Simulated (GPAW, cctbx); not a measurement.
# YSn2Os2: deformation density and structure factors from DFT

Question: by how much does bonding change the X-ray structure factors of YSn2Os2, how firmly does DFT give the change, and what does a routine refinement make of it?

The cell comes from substitution in a known structure type and wasn't matched to any measured phase. All numbers below are calculated.

## 1. Find the equilibrium geometry

The density hangs on the geometry, so cell and atoms are relaxed first, with the symmetry held. The cutoff is set higher than for the density because stress converges slowly with plane waves.

Settings: GPAW 26.7.0, PBE, 570 eV, 5×5×5 k-points, Fermi–Dirac width 0.1 eV, BFGS to 0.03 eV/Å.

```text
cell
1.0
     4.509000000    0.000000000    0.000000000
     0.000000000    4.509000000    0.000000000
    -2.254500000   -2.254500000    5.165500000
Os Sn Y
2 2 1
Direct
0.750000000 0.250000000 0.500000000
0.250000000 0.750000000 0.500000000
0.623400000 0.623400000 0.246800000
0.376600000 0.376600000 0.753200000
0.000000000 0.000000000 0.000000000
```

```console
$ OMP_NUM_THREADS=1 mpirun -n 4 gpaw python run.py > gpaw.log
```

```text
BFGS:    0      -34.531684        1.958424
BFGS:    1      -34.632856        0.996771
BFGS:    2      -34.693032        0.634235
BFGS:    3      -34.704691        0.479207
...
BFGS:   10      -34.734090        0.190622
BFGS:   11      -34.735993        0.084197
BFGS:   12      -34.736302        0.015999
cell  4.4776 4.4776 6.2529  110.98 110.98 90.00
volume 108.103 A^3, largest force 0.015 eV/A, largest stress 0.02 GPa
```

After 12 steps the volume has changed by +2.9 % and the energy by -0.205 eV; the largest stress left is 0.02 GPa. It took 1.8 min on 4 cores of AMD EPYC 9R45 (Zen 5) (shared host), peak memory 1.4 GiB.

Relaxed structure: I4/mmm (no. 139), a = 4.4776 Å, b = 4.4776 Å, c = 10.7841 Å, α = 90.00°, β = 90.00°, γ = 90.00°.

| atom | mult. | x | y | z |
| --- | --- | --- | --- | --- |
| Os1 | 4 | 1/2 | 0 | 1/4 |
| Sn1 | 4 | 1/2 | 1/2 | 0.1277 |
| Y1 | 2 | 0 | 0 | 0 |

## 2. Density and charge transfer

X-rays see the whole electron density, so the PAW density is rebuilt with its core regions. Subtracting spherical free atoms from the same code cancels the cores and leaves the deformation density Δρ, the part due to bonding.

Settings: PBE, 450 eV, 6×6×6 k-points, Fermi–Dirac width 0.1 eV; primitive cell of 5 atoms.

```console
$ OMP_NUM_THREADS=1 mpirun -n 4 gpaw python run.py > gpaw.log
```

```text
|iter:   1|       0s |  -35.903760 | +0.23 |       |
|iter:   2|       1s |  -35.367218 | -1.35 | -1.26 |
|iter:   3|       1s |  -34.576052 | -1.24 | -1.34 |
...
|iter:  11|       7s |  -34.565453c| -6.53 | -4.97c|
|iter:  12|       7s |  -34.565451c| -7.03 | -5.27c|
|iter:  13|       8s |  -34.565451c| -7.58c| -5.98c|
```

```text
gpts.py:43: UserWarning: Initial realspace grid (24,24,32) inconsistent with symmetries.
gpts.py:43: UserWarning: Initial realspace grid (24,24,32) inconsistent with symmetries.
gpts.py:43: UserWarning: Initial realspace grid (24,24,32) inconsistent with symmetries.
gpts.py:43: UserWarning: Initial realspace grid (24,24,32) inconsistent with symmetries.
gpts.py:70: UserWarning: Using symmetrized grid: (32,32,32).
gpts.py:70: UserWarning: Using symmetrized grid: (32,32,32).
gpts.py:70: UserWarning: Using symmetrized grid: (32,32,32).
gpts.py:70: UserWarning: Using symmetrized grid: (32,32,32).
grid (64, 64, 64)  electrons 291.000  moved by bonding 1.174 e
deformation density beyond 0.5 A of the nuclei: max 0.173, min -0.203 e/A^3
atom        x       y       z   Voronoi charge  moment
Os1    0.7500  0.2500  0.5000     -0.196       0.00
Os2    0.2500  0.7500  0.5000     -0.196       0.00
Sn3    0.6277  0.6277  0.2553      0.011       0.00
Sn4    0.3723  0.3723  0.7447      0.011       0.00
Y 5    0.0000  0.0000  0.0000      0.370       0.00
mean inner potential of superposed free atoms 25.400 V
total magnetic moment 0.000 muB
```

Deformation density in a plane through the shortest contact of the Os atom at the origin, in 0.01 e/Å³ (clipped at ±99); x from -1.6 to 4.2 Å, y from 2.4 down to -2.4 Å:

```text
  .   .  -6  -4  -1   0   0  -1  -1   0   0   0  -4  -4   .   .
  .   .  -2  -4   0   1   0   0  -1  -1   0   0  -2  -3   .   .
 -8  -7  -4   2   3   2   1   1   0   0   0   2   3   0  -3  -4
 -4  -1   5   7   5   2   1   2   1   0   0   2   5   5   3   0
 -1   2   5   7   5   1   1   3   3  -1  -4  -3  -1   3   3   1
  0   0   4  14   .  -4   4   6   4  -4  -4   .  -2  -3   0   0
  0  -1   4   .   .   .  10   7   4  -6   .   .   .  -4  -1   0
  1   0   1   2   .  16   8   5   2  -6  -4   .  -5  -3   1   1
  1   1   0   1   3   2  -1   1   0  -5  -8  -6  -2   4   4   2
  0   1   1   1   1   0   0   0  -1  -2  -2   1   6   7   4   1
 -1   0   1   1   1   1   0   0  -1  -1   0   2   4   9   5   3
 -1  -1   0   0   0   0  -1  -2  -2  -1   0   0   5  14   .   .
 -1  -1  -2  -2  -2  -2  -3  -4  -3  -1   0  -1   4   2   .   .
```

Atoms in or within 0.15 Å of the plane: Os (3.9, -2.3), Os (0.0, 0.0), Sn (4.0, 2.4), Sn (2.6, 0.0), Sn (-1.3, 2.3) Å. Dots mark points within about 0.45 Å of a nucleus; large values next to them are atomic features.

Os gains most (-0.20 e) and Y loses most (+0.37 e), as electronegativity suggests. Along the shortest contact from the Os atom at the map's origin, Os–Sn at 2.60 Å, Δρ is +0.07 e/Å³ at the midpoint and highest, +0.10, 0.70 Å from Os (points within 0.5 Å of a nucleus left out): a modest build-up. At the midpoints of other shortest contacts it is +0.06 (Sn–Sn, 2.75 Å) and +0.03 (Os–Os, 3.17 Å) e/Å³. Point values carry grid noise of about 0.01 e/Å³. The run needed 13 iterations, 15 s.

## 3. From the density to structure factors

The Fourier components of Δρ, added to those of the free atoms, give the static X-ray structure factors; the Mott–Bethe relation turns them into the Fourier components V of the potential that fast electrons feel.

```text
static structure factors of the conventional cell: F in electrons, V (Mott-Bethe) in volts
   h  k  l      d  |F| table  |F| free   |F| DFT   change   |V| free  |V| DFT  change %
   0  0  2  5.3921   224.289   224.102   225.113    1.011     5.305    4.682    -11.7
   1  0  1  4.1353    56.814    56.765    56.905    0.140     1.546    1.495     -3.3
   1  1  0  3.1661    33.558    33.409    34.030    0.621     1.574    1.706      8.4
   1  0  3  2.8031   186.582   186.592   186.347   -0.246     6.624    6.665      0.6
   1  1  2  2.7303   319.296   319.183   319.172   -0.011     8.867    8.868      0.0
   0  0  4  2.6960   159.637   159.503   158.983   -0.520     3.536    3.616      2.3
   2  0  0  2.2388   465.046   464.723   464.213   -0.510    12.461   12.516      0.4
   2  0  2  2.0677   191.946   191.662   191.199   -0.463     3.720    3.762      1.1
   1  1  4  2.0527   337.416   337.069   336.380   -0.689     7.903    7.965      0.8
   2  1  1  1.9688    46.872    46.852    46.643   -0.210     1.165    1.182      1.5
   1  0  5  1.9431   152.067   152.005   151.654   -0.351     4.408    4.436      0.6
   0  0  6  1.7974   165.094   164.676   164.161   -0.515     2.823    2.859      1.2
   2  1  3  1.7493   159.506   159.457   159.203   -0.254     4.340    4.357      0.4
   2  0  4  1.7224   143.743   143.409   143.543    0.134     2.455    2.447     -0.3
```

The largest X-ray change is +1.01 e on 002, 0.5 % of |F|. For electrons V goes as (Z − F)/g², so a change of F counts against Z − F, which is small at low angle and wherever the atoms' terms cancel: |V| of 002 moves by -11.7 % (5.30 to 4.68 V) against +0.5 % in |F|. The last three rows still change by up to 0.52 e; the table stops while the angles are still low. The tabulated Hartree–Fock atoms differ from the free DFT atoms by up to 0.42 e, so the choice of reference atom matters too.

## 4. Convergence

Cutoff and k-mesh: one is changed at a time, to find what the result needs.

| run | ΔF 002 (e) | ΔF 114 (e) | ΔF 110 (e) | q(Os) (e) | moved (e) | time |
| --- | --- | --- | --- | --- | --- | --- |
| 450 eV 6×6×6 | +1.011 | -0.689 | +0.621 | -0.196 | 1.174 | 15 s |
| 250 eV 6×6×6 | +0.994 | -0.693 | +0.595 | -0.194 | 1.222 | 9.4 s |
| 350 eV 6×6×6 | +1.009 | -0.692 | +0.620 | -0.198 | 1.157 | 13 s |
| 750 eV 6×6×6 | +1.012 | -0.692 | +0.621 | -0.197 | 1.132 | 30 s |
| 450 eV 2×2×2 | +0.897 | -0.828 | +0.671 | -0.189 | 1.172 | 8.1 s |
| 450 eV 3×3×3 | +0.974 | -0.716 | +0.688 | -0.197 | 1.158 | 8.2 s |

Within 0.02 e of the base on all three: 350 eV 6×6×6 and 750 eV 6×6×6. The largest error, 0.139 e, comes with 450 eV 2×2×2. The run marked unsound (too few SCF iterations) gave no density. Times are from shared hosts.

## 5. What a spherical-atom refinement makes of it

Routine crystallography fits spherical atoms. To see the bias, intensities are simulated from tabulated atoms plus the DFT change ΔF, so that bonding alone can misfit (4938 reflections of the full sphere, merged to the counts below, to 0.45 Å, 1.5 % proportional noise plus counting noise, assumed isotropic U as listed, Δρ smeared by the mean U) and refined with cctbx over different ranges.

```csv
range,data,R1,GooF,U Os1 (true 0.0026),U Sn1 (true 0.003),U Y1 (true 0.0033),largest shift (Å),"Δρ max, min (e/Å³)"
all data,403,0.0036,0.98,0.0026,0.0030,0.0033,0.0000,"0.54, -0.59"
"low resolution, d > 0.84",76,0.0031,0.95,0.0026,0.0029,0.0032,0.0002,"0.30, -0.27"
"high order, d < 0.75",300,0.0038,0.99,0.0026,0.0030,0.0033,0.0000,"0.47, -0.48"
"occupancies free, d > 0.7",124,0.0031,0.94,0.0026,0.0030,0.0033,0.0001,"0.35, -0.28"
```

With all data GooF is 0.98, so at this noise the bonding hardly shows; the top residual peak, near noise level, lies 0.34 Å from Y and 3.25 Å from Os. No U is off by more than 3 s.u. at low resolution. With Os1 held at 1 and the scale free, the other occupancies refine to Sn1 1.000(0.001) and Y1 0.999(0.002), within three s.u. of full.

## 6. Answer

Bonding moves 1.17 e in the primitive cell of YSn2Os2 and changes the structure factors of the conventional cell in the table above by at most 1.01 e (002, 0.5 %), and among reflections above 2 % of the strongest by up to 1.9 % (110). The shortest bond, Os–Sn, has Δρ = +0.07 e/Å³ at its midpoint. Within 0.02 e of the base on all three: 350 eV 6×6×6 and 750 eV 6×6×6. The largest error, 0.139 e, comes with 450 eV 2×2×2. With all data GooF is 0.98, so at this noise the bonding hardly shows. Limits: static density, frozen cores, no spin–orbit coupling.

[Outputs are excerpts: Python notices, other lines and further rows are left out; steps that failed or that the build refused (PBEsol, TPSS) are not shown.]

[Logs are printed without paths, hosts, clocks, repeated set-up lines and the standing remarks that a program may print on its own settings, such as how far it seeks lower states.]
